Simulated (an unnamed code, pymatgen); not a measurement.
# Powder patterns of Ba₆Mo with pymatgen

Wanted: positions, intensities and indices of the lines of Ba6Mo. A made-up structure: cell and coordinates come from a PBE relaxation of a made-up starting structure.

Library: pymatgen 2026.9.24; kinematic powder X-ray diffraction, neutral independent atoms without anomalous dispersion, Lorentz-polarisation factor of an unpolarised beam without monochromator. For the neutron runs: kinematic powder neutron diffraction, constant wavelength, bound coherent scattering lengths of natural elements, Lorentz factor 1/(sin² θ cos θ), nuclear scattering alone.

## Run 1: Cu Kα (mean) X-rays, λ = 1.54184 Å

Contents of sample.cif:

```cif
data_sample
_cell_length_a 11.08135
_cell_length_b 11.08135
_cell_length_c 11.08135
_cell_angle_alpha 90.0000
_cell_angle_beta 90.0000
_cell_angle_gamma 90.0000
_space_group_name_H-M_alt 'P 1'
_space_group_IT_number 1
loop_
_space_group_symop_operation_xyz
  'x,y,z'
loop_
_atom_site_label
_atom_site_type_symbol
_atom_site_fract_x
_atom_site_fract_y
_atom_site_fract_z
_atom_site_occupancy
  Ba1 Ba 0.000000 0.750000 0.750000 1
  Ba2 Ba 0.000000 0.250000 0.750000 1
  Ba3 Ba 0.750000 0.000000 0.750000 1
  Ba4 Ba 0.250000 0.250000 0.000000 1
  Ba5 Ba 0.250000 0.000000 0.750000 1
  Ba6 Ba 0.250000 0.750000 0.000000 1
  Ba7 Ba 0.000000 0.250000 0.250000 1
  Ba8 Ba 0.000000 0.750000 0.250000 1
  Ba9 Ba 0.750000 0.500000 0.250000 1
  Ba10 Ba 0.250000 0.750000 0.500000 1
  Ba11 Ba 0.250000 0.500000 0.250000 1
  Ba12 Ba 0.250000 0.250000 0.500000 1
  Ba13 Ba 0.500000 0.750000 0.250000 1
  Ba14 Ba 0.500000 0.250000 0.250000 1
  Ba15 Ba 0.250000 0.000000 0.250000 1
  Ba16 Ba 0.750000 0.250000 0.500000 1
  Ba17 Ba 0.750000 0.000000 0.250000 1
  Ba18 Ba 0.750000 0.750000 0.500000 1
  Ba19 Ba 0.500000 0.250000 0.750000 1
  Ba20 Ba 0.500000 0.750000 0.750000 1
  Ba21 Ba 0.250000 0.500000 0.750000 1
  Ba22 Ba 0.750000 0.750000 0.000000 1
  Ba23 Ba 0.750000 0.500000 0.750000 1
  Ba24 Ba 0.750000 0.250000 0.000000 1
  Mo1 Mo 0.000000 0.000000 0.000000 1
  Mo2 Mo 0.000000 0.500000 0.500000 1
  Mo3 Mo 0.500000 0.000000 0.500000 1
  Mo4 Mo 0.500000 0.500000 0.000000 1
```

File run.py:

```python
from pymatgen.analysis.diffraction.xrd import XRDCalculator
from pymatgen.core import Structure

s = Structure.from_file("sample.cif")
print(s.composition.formula, "|", len(s), "sites | density %.3f g/cm^3" % s.density)
calc = XRDCalculator(wavelength="CuKa")
pat = calc.get_pattern(s, two_theta_range=(10, 75))
print("2theta      d       I   hkl x multiplicity")
for tt, d, i, hkls in zip(pat.x, pat.d_hkls, pat.y, pat.hkls):
    if i >= 1:
        print("%7.3f %7.4f %7.2f  " % (tt, d, i) + " ".join("(" + " ".join(map(str, h["hkl"])) + ")x%d" % h["multiplicity"] for h in hkls))
```

```console
$ python run.py
```

```text
Ba24 Mo4 | 28 sites | density 4.490 g/cm^3
2theta      d       I   hkl x multiplicity
 13.842  6.3978    6.57  (1 1 1)x8
 15.996  5.5407    9.61  (2 0 0)x6
 22.696  3.9178    8.54  (2 2 0)x12
 26.681  3.3412    4.15  (3 1 1)x24
 27.890  3.1989  100.00  (2 2 2)x8
 32.315  2.7703   50.98  (4 0 0)x6
 35.305  2.5422    1.96  (3 3 1)x24
 36.254  2.4779    5.14  (4 2 0)x24
 39.853  2.2620    3.95  (4 2 2)x24
 42.384  2.1326    1.54  (5 1 1)x24 (3 3 3)x8
 46.350  1.9589   36.68  (4 4 0)x12
 48.608  1.8731    1.53  (5 3 1)x48
 49.343  1.8469    2.67  (4 4 2)x24 (6 0 0)x6
 52.207  1.7521    1.81  (6 2 0)x24
 54.964  1.6706   44.11  (6 2 2)x24
 57.631  1.5995   12.76  (4 4 4)x8
 60.221  1.5367    1.20  (6 4 0)x24
 62.746  1.4808    2.12  (6 4 2)x48
 67.636  1.3852    5.96  (8 0 0)x6
 70.015  1.3438    1.55  (6 4 4)x24 (8 2 0)x24
 72.359  1.3059    1.06  (8 2 2)x24 (6 6 0)x12
 74.672  1.2711   18.06  (6 6 2)x24
```

Time and hardware: 1.9 s on 4 threads of AMD EPYC 7B13 (Zen 3), on a shared host, peak memory 0.16 GiB.

22 lines are printed; the strongest is 222 at 27.89° (d = 3.199 Å).

## Run 2: neutrons of λ = 1.5402 Å

Contents of run.py:

```python
from pymatgen.analysis.diffraction.neutron import NDCalculator
from pymatgen.io.cif import CifParser

s = CifParser("sample.cif", occupancy_tolerance=1.01).parse_structures(primitive=False)[0]
print(s.composition.formula, "|", len(s), "sites | density %.3f g/cm^3" % s.density)
calc = NDCalculator(wavelength=1.5402, debye_waller_factors={"Ba": 0.72, "Mo": 0.77})
pat = calc.get_pattern(s, two_theta_range=(10, 60))
print("2theta      d       I   hkl x multiplicity")
for tt, d, i, hkls in zip(pat.x, pat.d_hkls, pat.y, pat.hkls):
    if i >= 1:
        print("%7.3f %7.4f %7.2f  " % (tt, d, i) + " ".join("(" + " ".join(map(str, h["hkl"])) + ")x%d" % h["multiplicity"] for h in hkls))
```

```console
$ python run.py
```

```text
Ba24 Mo4 | 28 sites | density 4.490 g/cm^3
2theta      d       I   hkl x multiplicity
 13.827  6.3978   13.13  (1 1 1)x8
 15.979  5.5407    1.92  (2 0 0)x6
 22.672  3.9178    1.92  (2 2 0)x12
 26.652  3.3412   10.69  (3 1 1)x24
 27.860  3.1989  100.00  (2 2 2)x8
 32.279  2.7703   56.16  (4 0 0)x6
 35.266  2.5422    6.16  (3 3 1)x24
 36.214  2.4779    1.54  (4 2 0)x24
 39.809  2.2620    1.28  (4 2 2)x24
 42.336  2.1326    5.76  (5 1 1)x24 (3 3 3)x8
 46.298  1.9589   55.95  (4 4 0)x12
 48.553  1.8731    6.65  (5 3 1)x48
 49.287  1.8469    1.07  (4 4 2)x24 (6 0 0)x6
 54.221  1.6899    2.70  (5 3 3)x24
 54.901  1.6706   81.38  (6 2 2)x24
 57.564  1.5995   24.88  (4 4 4)x8
 59.510  1.5517    4.56  (7 1 1)x24 (5 5 1)x24
```

It took 1.8 s on 4 threads of AMD EPYC 7B13 (Zen 3), on a shared host, peak memory 0.16 GiB.

17 lines are printed; the strongest is 222 at 27.86° (d = 3.199 Å).

## Run 3: Cu Kα1 X-rays, λ = 1.54056 Å

run.py:

```python
from pymatgen.analysis.diffraction.xrd import XRDCalculator
from pymatgen.core import Lattice, Structure

s = Structure.from_spacegroup(
    "Fm-3m", Lattice.cubic(11.08135),
    ["Ba", "Mo"],
    [[0, 0.75, 0.75],
     [0, 0, 0]], tol=1e-3)
print(s.composition.formula, "|", len(s), "sites | density %.3f g/cm^3" % s.density)
calc = XRDCalculator(wavelength="CuKa1", debye_waller_factors={"Ba": 0.17, "Mo": 0.19})
pat = calc.get_pattern(s, two_theta_range=(5, 80))
from math import pi
print("  2theta        Q        d        I  hkl")
for tt, d, i, hkls in zip(pat.x, pat.d_hkls, pat.y, pat.hkls):
    if i >= 1:
        print(f"{tt:8.3f} {2 * pi / d:8.4f} {d:8.4f} {i:8.2f}  " + " ".join("(" + " ".join(map(str, h["hkl"])) + ")x%d" % h["multiplicity"] for h in hkls))
```

```console
$ python run.py
```

```text
Ba24 Mo4 | 28 sites | density 4.490 g/cm^3
  2theta        Q        d        I  hkl
  13.830   0.9821   6.3978     6.61  (1 1 1)x8
  15.983   1.1340   5.5407     9.67  (2 0 0)x6
  22.677   1.6037   3.9178     8.57  (2 2 0)x12
  26.658   1.8805   3.3412     4.15  (3 1 1)x24
  27.867   1.9642   3.1989   100.00  (2 2 2)x8
  32.287   2.2680   2.7703    50.84  (4 0 0)x6
  35.275   2.4715   2.5422     1.95  (3 3 1)x24
  36.223   2.5357   2.4779     5.12  (4 2 0)x24
  39.819   2.7777   2.2620     3.92  (4 2 2)x24
  42.347   2.9462   2.1326     1.52  (5 1 1)x24 (3 3 3)x8
  46.309   3.2075   1.9589    36.17  (4 4 0)x12
  48.565   3.3544   1.8731     1.50  (5 3 1)x48
  49.299   3.4020   1.8469     2.63  (6 0 0)x6 (4 4 2)x24
  52.160   3.5861   1.7521     1.78  (6 2 0)x24
  54.914   3.7611   1.6706    43.14  (6 2 2)x24
  57.578   3.9283   1.5995    12.44  (4 4 4)x8
  60.166   4.0887   1.5367     1.17  (6 4 0)x24
  62.688   4.2431   1.4808     2.06  (6 4 2)x48
  67.572   4.5360   1.3852     5.75  (8 0 0)x6
  69.948   4.6756   1.3438     1.49  (8 2 0)x24 (6 4 4)x24
  72.289   4.8112   1.3059     1.02  (8 2 2)x24 (6 6 0)x12
  74.600   4.9430   1.2711    17.27  (6 6 2)x24
  76.885   5.0715   1.2389    15.90  (8 4 0)x24
  79.149   5.1967   1.2091     1.06  (8 4 2)x48
```

It took 2.2 s on 4 threads of AMD EPYC 7B13 (Zen 3), with other jobs on the host, peak memory 0.2 GiB.

24 lines are printed; the strongest is 222 at 27.87° (d = 3.199 Å).

**Reading.** The cell of run 1 is cubic, Fm-3m. All indices obey h, k, l all odd or all even, so the lattice is face-centred (F). The space group sets no further condition on zones or rows. Absences alone leave F23, Fm-3, F432, F-43m and Fm-3m; intensities must choose among them.

[Logs are printed without paths, hosts, clocks, repeated set-up lines and the standing remarks that a program may print on its own settings, such as how far it seeks lower states.]

[A formula made up here can match a known compound.]
